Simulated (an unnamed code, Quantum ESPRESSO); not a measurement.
# ErH3 (Fm-3m): zone-centre phonons, part 2 of 3

Which modes does ErH3 (Fm-3m) have at the zone centre?

Quantum ESPRESSO 7.5; DFT PBEsol, scalar-relativistic, plane waves, PseudoDojo norm-conserving, 4f in core pseudopotentials.

So far. Step 2 (A probe with smearing): No gap opens on this mesh, so smearing is kept; the start stands at -4.7 GPa. Step 4 (Self-consistent run for the response): The cell stands at -0.04 GPa, close enough for phonons. The relaxed cell has a = 5.012 Å (conventional setting).

## 5. Linear response at Γ

At q = 0 one unit cell holds all displacements; symmetry groups them into irreducible representations that are solved one by one. With smeared occupations no response to a homogeneous field can be asked.

Input file ph.in:

```
phonons
&inputph
   prefix = 'x'
   outdir = './tmp'
   fildyn = 'g.dyn'
   tr2_ph = 1.0d-18
   alpha_mix(1) = 0.4
   nmix_ph = 8
/
0.000000000 0.000000000 0.000000000
```

Command:

```console
$ OMP_NUM_THREADS=1 mpirun -n 4 ph.x -nk 4 -in ph.in > ph.out
```

Output:

```text
[banners, grids, parts of the stress and lines that vanish by symmetry left out]
[banner, memory and clock lines left out]
Program PHONON v.7.5

     ./tmp/x.save/

     IMPORTANT: XC functional enforced from input :
     Exchange-correlation= PBESOL
                           (   1   4  10   8   0   0   0)
     Any further DFT definition will be discarded
     Please, verify this is what you really want

     G-vector sticks info

     Reading collected, re-writing distributed wavefunctions in ./tmp/

     Number and degeneracy of irreps per q-point
       N         xq(1)         xq(2)         xq(3)   N irreps
       1   0.000000000   0.000000000   0.000000000       4
        3   3   3   3

     Calculation of q =    0.0000000   0.0000000   0.0000000

     phonons

     bravais-lattice index     =            2
     lattice parameter (alat)  =       9.4719  a.u.
     unit-cell volume          =     212.4448 (a.u.)^3
     number of atoms/cell      =            4
     number of atomic types    =            2
     kinetic-energy cut-off    =      64.0000  Ry
     charge density cut-off    =     256.0000  Ry
     convergence threshold     =      1.0E-18
     beta                      =       0.4000
     number of iterations used =            8
     Exchange-correlation= PBESOL
                           (   1   4  10   8   0   0   0)

     celldm(1)=    9.47186  celldm(2)=    0.00000  celldm(3)=    0.00000
     celldm(4)=    0.00000  celldm(5)=    0.00000  celldm(6)=    0.00000

     crystal axes: (cart. coord. in units of alat)
               a(1) = ( -0.5000  0.0000  0.5000 )
               a(2) = (  0.0000  0.5000  0.5000 )
               a(3) = ( -0.5000  0.5000  0.0000 )

     reciprocal axes: (cart. coord. in units 2 pi/alat)
               b(1) = ( -1.0000 -1.0000  1.0000 )
               b(2) = (  1.0000  1.0000  1.0000 )
               b(3) = ( -1.0000  1.0000 -1.0000 )

     Atoms inside the unit cell:

     Cartesian axes

     site n.  atom      mass           positions (alat units)
        1  Er    167.2590   tau(    1) = (    0.00000    0.00000    0.00000  )
        2  H       1.0080   tau(    2) = (   -0.25000    0.25000    0.25000  )
        3  H       1.0080   tau(    3) = (   -0.75000    0.75000    0.75000  )
        4  H       1.0080   tau(    4) = (   -0.50000    0.50000    0.50000  )

     Computing dynamical matrix for
                    q = (   0.0000000   0.0000000   0.0000000 )

     49 Sym.Ops. (with q -> -q+G )

     G cutoff =  581.7696  (  14649 G-vectors)     FFT grid: ( 36, 36, 36)

     number of k points=    72  Marzari-Vanderbilt smearing, width (Ry)=  0.0200
                       cart. coord. in units 2pi/alat
        k(    1) = (   0.0000000   0.0000000   0.0000000), wk =   0.0011574
        k(    2) = (  -0.0833333   0.0833333  -0.0833333), wk =   0.0092593
        k(    3) = (  -0.1666667   0.1666667  -0.1666667), wk =   0.0092593
        [... further k-points left out ...]

     PseudoPot. # 1 for Er read from file:
     ./pseudo/Er.upf
     Pseudo is Norm-conserving + core correction, Zval = 11.0
     Using radial grid of 1906 points,  7 beta functions with:
                l(1) =   0
                l(2) =   0
                l(3) =   1
                l(4) =   1
                l(5) =   2
                l(6) =   2
                l(7) =   3

     PseudoPot. # 2 for H  read from file:
     ./pseudo/H.upf
     Pseudo is Norm-conserving, Zval =  1.0
     Using radial grid of 1180 points,  3 beta functions with:
                l(1) =   0
                l(2) =   0
                l(3) =   1

     Mode symmetry, O_h (m-3m)  point group:

     Atomic displacements:
     There are    4 irreducible representations

     Representation     1      3 modes -  To be done

     Representation     2      3 modes -  To be done

     Representation     3      3 modes -  To be done

     Representation     4      3 modes -  To be done

     Alpha used in Ewald sum =   2.6000

     Representation #   1 modes #   1   2   3

     Self-consistent Calculation
      thresh= 1.000E-02 alpha_mix =  0.400 |ddv_scf|^2 =  2.023E-08
      thresh= 1.422E-05 alpha_mix =  0.400 |ddv_scf|^2 =  3.262E-09
      thresh= 5.712E-06 alpha_mix =  0.400 |ddv_scf|^2 =  1.081E-11
      thresh= 3.287E-07 alpha_mix =  0.400 |ddv_scf|^2 =  1.769E-13
      thresh= 4.206E-08 alpha_mix =  0.400 |ddv_scf|^2 =  2.775E-14
      thresh= 1.666E-08 alpha_mix =  0.400 |ddv_scf|^2 =  3.472E-17
      thresh= 5.892E-10 alpha_mix =  0.400 |ddv_scf|^2 =  5.731E-18
      thresh= 2.394E-10 alpha_mix =  0.400 |ddv_scf|^2 =  6.080E-21

     End of self-consistent calculation

     Convergence has been achieved

     Representation #   2 modes #   4   5   6

     Self-consistent Calculation
      thresh= 1.000E-02 alpha_mix =  0.400 |ddv_scf|^2 =  9.141E-09
      thresh= 9.561E-06 alpha_mix =  0.400 |ddv_scf|^2 =  1.792E-09
      thresh= 4.233E-06 alpha_mix =  0.400 |ddv_scf|^2 =  2.378E-11
      thresh= 4.876E-07 alpha_mix =  0.400 |ddv_scf|^2 =  8.253E-13
      thresh= 9.084E-08 alpha_mix =  0.400 |ddv_scf|^2 =  2.209E-13
      thresh= 4.700E-08 alpha_mix =  0.400 |ddv_scf|^2 =  1.225E-15
[...]
End of self-consistent calculation

     Convergence has been achieved

     Representation #   3 modes #   7   8   9

     Self-consistent Calculation
[...]
End of self-consistent calculation

     Convergence has been achieved

     Representation #   4 modes #  10  11  12

     Self-consistent Calculation
[...]
thresh= 3.172E-05 alpha_mix =  0.400 |ddv_scf|^2 =  1.339E-09
      thresh= 3.659E-06 alpha_mix =  0.400 |ddv_scf|^2 =  9.364E-12
      thresh= 3.060E-07 alpha_mix =  0.400 |ddv_scf|^2 =  2.001E-12
      thresh= 1.415E-07 alpha_mix =  0.400 |ddv_scf|^2 =  2.284E-14
      thresh= 1.511E-08 alpha_mix =  0.400 |ddv_scf|^2 =  3.767E-16
      thresh= 1.941E-09 alpha_mix =  0.400 |ddv_scf|^2 =  5.538E-17
      thresh= 7.441E-10 alpha_mix =  0.400 |ddv_scf|^2 =  1.305E-19

     End of self-consistent calculation

     Convergence has been achieved

     Number of q in the star =    1
     List of q in the star:
          1   0.000000000   0.000000000   0.000000000

     Diagonalizing the dynamical matrix

     q = (    0.000000000   0.000000000   0.000000000 )

 **************************************************************************
     freq (    1) =      -3.993837 [THz] =    -133.220047 [cm-1]
     freq (    2) =      -3.993837 [THz] =    -133.220047 [cm-1]
     freq (    3) =      -3.993837 [THz] =    -133.220047 [cm-1]
     freq (    4) =      -0.164868 [THz] =      -5.499392 [cm-1]
     freq (    5) =      -0.164868 [THz] =      -5.499392 [cm-1]
     freq (    6) =      -0.164868 [THz] =      -5.499392 [cm-1]
     freq (    7) =      33.004132 [THz] =    1100.899333 [cm-1]
     freq (    8) =      33.004132 [THz] =    1100.899333 [cm-1]
     freq (    9) =      33.004132 [THz] =    1100.899333 [cm-1]
     freq (   10) =      33.183858 [THz] =    1106.894373 [cm-1]
     freq (   11) =      33.183858 [THz] =    1106.894373 [cm-1]
     freq (   12) =      33.183858 [THz] =    1106.894373 [cm-1]
 **************************************************************************

     Mode symmetry, O_h (m-3m)  point group:

     freq (   1-   3) =       -133.2  [cm-1]   --> T_1u G_15  G_4- I
     freq (   4-   6) =         -5.5  [cm-1]   --> T_1u G_15  G_4- I
     freq (   7-   9) =       1100.9  [cm-1]   --> T_2g G_25' G_5+ R
     freq (  10-  12) =       1106.9  [cm-1]   --> T_1u G_15  G_4- I
```

Hardware: 4 MPI ranks of Arm Neoverse V1, shared host.

This step gave:

| Property | Result |
| --- | --- |
| largest acoustic frequency at the zone centre before the sum rule | -5.5 cm⁻¹ |
| highest optical zone-centre mode (no LO-TO term) | 1107 cm⁻¹ |
| lowest optical zone-centre mode | -133.2 cm⁻¹ |

The acoustic modes at Γ come out as far as 5.5 cm⁻¹ from zero, where they should vanish, a small numerical error. The lowest optical mode is imaginary, 133i cm⁻¹, an instability at this level and on this k mesh.

## 6. Modes with the sum rule

A rigid shift of the crystal must cost nothing, but grids and finite bases break this; the acoustic sum rule is imposed before the matrix is diagonalised again.

Input file dynmat.in:

```
&input
   fildyn = 'g.dyn'
   asr = 'simple'
   fileig = 'dynmat.eig'
/
```

Command:

```console
$ dynmat.x -in dynmat.in > dynmat.out
```

Output:

```text
[banner, memory and clock lines left out]
Program DYNMAT v.7.5

     Reading Dynamical Matrix from file g.dyn
     ...Force constants read
     ...epsilon and Z* not read (not found on file)
     A direction for q was not specified:TO-LO splitting will be absent

     Polarizability (A^3 units)
     multiply by 1.000000 for Clausius-Mossotti correction
         0.000000    0.000000    0.000000
         0.000000    0.000000    0.000000
         0.000000    0.000000    0.000000

     IR activities are in (D/A)^2/amu units

# mode   [cm-1]    [THz]      IR
    1   -128.71   -3.8586    0.0000
    2   -128.71   -3.8586    0.0000
    3   -128.71   -3.8586    0.0000
    4     -0.00   -0.0000    0.0000
    5     -0.00   -0.0000    0.0000
    6      0.00    0.0000    0.0000
    7   1101.49   33.0218    0.0000
    8   1101.49   33.0218    0.0000
    9   1101.49   33.0218    0.0000
   10   1107.46   33.2010    0.0000
   11   1107.46   33.2010    0.0000
   12   1107.46   33.2010    0.0000

[end of the log left out, with the tail of the file of modes that dynmat.x writes under the same name]
```

This step gave:

```
lowest optical zone-centre mode : -128.7 cm⁻¹
```

Unit eigenvectors of the mass-weighted matrix after the sum rule; no LO-TO term. The modes at Γ (shares of kinetic energy by element, %) (negative means imaginary):

```
mode  frequency (cm⁻¹)  Er %  H %
   1            -128.7     1   99
   2            -128.7     1   99
   3            -128.7     1   99
   4               0.0    98    2
   5               0.0    98    2
   6               0.0    98    2
   7            1101.5     0  100
   8            1101.5     0  100
   9            1101.5     0  100
  10            1107.5     0  100
  11            1107.5     0  100
  12            1107.5     0  100
```

Displacements in mode 1 (-128.7 cm⁻¹), the largest set to 1:
```
Er1  0.00 -0.01  0.00
H2   0.01  0.38 -0.09
H3   0.01  0.38 -0.09
H4   0.04  1.00 -0.25
```

Displacements in mode 7 (1101.5 cm⁻¹), the largest set to 1:
```
Er1  0.00  0.00  0.00
H2  -0.43 -0.11  1.00
H3   0.43  0.11 -1.00
H4   0.00  0.00  0.00
```

The rule also moves an optical mode by 4.5 cm⁻¹.

## 7. Sum rules set otherwise (asr no)

Without the rule the raw error of the acoustic modes shows.

Input file dynmat.in:

```
&input
   fildyn = 'g.dyn'
   asr = 'no'
   fileig = 'dynmat.eig'
/
```

Command:

```console
$ dynmat.x -in dynmat.in > dynmat.out
```

Output:

```text
[banner, memory and clock lines left out]
Program DYNMAT v.7.5

     Reading Dynamical Matrix from file g.dyn
     ...Force constants read
     ...epsilon and Z* not read (not found on file)
     A direction for q was not specified:TO-LO splitting will be absent

     Polarizability (A^3 units)
     multiply by 1.000000 for Clausius-Mossotti correction
         0.000000    0.000000    0.000000
         0.000000    0.000000    0.000000
         0.000000    0.000000    0.000000

     IR activities are in (D/A)^2/amu units

# mode   [cm-1]    [THz]      IR
    1   -133.22   -3.9938    0.0000
    2   -133.22   -3.9938    0.0000
    3   -133.22   -3.9938    0.0000
    4     -5.50   -0.1649    0.0000
    5     -5.50   -0.1649    0.0000
    6     -5.50   -0.1649    0.0000
    7   1100.90   33.0041    0.0000
    8   1100.90   33.0041    0.0000
    9   1100.90   33.0041    0.0000
   10   1106.89   33.1839    0.0000
   11   1106.89   33.1839    0.0000
   12   1106.89   33.1839    0.0000

[end of the log left out, with the tail of the file of modes that dynmat.x writes under the same name]
```

This step gave:

- lowest optical zone-centre mode: -133.2 cm⁻¹

Zone-centre frequencies as printed; negative means imaginary. Modes:

```
mode  frequency (cm⁻¹)
   1            -133.2
   2            -133.2
   3            -133.2
   4              -5.5
   5              -5.5
   6              -5.5
   7              1101
   8              1101
   9              1101
  10              1107
  11              1107
  12              1107
```

Against the first rule no mode moves by more than 5.6 cm⁻¹.

## 8. Sum rules set otherwise: a sum rule for molecules or wires on a crystal

This rule also removes rotations, which suits wires and not a crystal; it is tried to see the harm.

Input file dynmat.in:

```
&input
   fildyn = 'g.dyn'
   asr = 'one-dim'
   fileig = 'dynmat.eig'
/
```

Command:

```console
$ dynmat.x -in dynmat.in > dynmat.out
```

Output:

```text
[banner, memory and clock lines left out]
Program DYNMAT v.7.5

     Reading Dynamical Matrix from file g.dyn
     ...Force constants read
     ...epsilon and Z* not read (not found on file)
asr rotation axis in 1D system=    3
     Acoustic Sum Rule: || Z*(ASR) - Z*(orig)|| =    0.000000E+00
     Acoustic Sum Rule: ||dyn(ASR) - dyn(orig)||=    1.144023E-01
     A direction for q was not specified:TO-LO splitting will be absent

     Polarizability (A^3 units)
     multiply by 1.000000 for Clausius-Mossotti correction
         0.000000    0.000000    0.000000
         0.000000    0.000000    0.000000
         0.000000    0.000000    0.000000

     IR activities are in (D/A)^2/amu units

# mode   [cm-1]    [THz]      IR
    1   -130.74   -3.9195    0.0000
    2   -130.74   -3.9195    0.0000
    3     -0.00   -0.0000    0.0000
    4     -0.00   -0.0000    0.0000
    5     -0.00   -0.0000    0.0000
    6      0.00    0.0000    0.0000
    7    583.30   17.4868    0.0000
    8   1100.90   33.0041    0.0000
    9   1100.90   33.0041    0.0000
   10   1106.99   33.1866    0.0000
   11   1106.99   33.1866    0.0000
   12   1184.04   35.4967    0.0000

[end of the log left out, with the tail of the file of modes that dynmat.x writes under the same name]
```

The run ended normally, but on settings that are not sound.

The fault: a sum rule for molecules or wires on a crystal; 1 optical mode is projected out to zero frequency, as if it were a rotation.

For a crystal the rule has to be 'simple' or 'crystal'.

Zone-centre frequencies as printed; negative means imaginary. Modes:

```
mode  frequency (cm⁻¹)
   1            -130.7
   2            -130.7
   3                 0
   4                 0
   5                 0
   6                 0
   7             583.3
   8              1101
   9              1101
  10              1107
  11              1107
  12              1184
```

(Part 2 of 3 ends here.)

[Host names and launcher messages were left out of these logs when they were recorded.]

[Logs are printed without paths, hosts, clocks, repeated set-up lines and the standing remarks that a program may print on its own settings, such as how far it seeks lower states.]

[Hosts, paths, dates, database ids (printed as entryN), source tags and the programs' standing remarks are cut or masked in the printed files.]
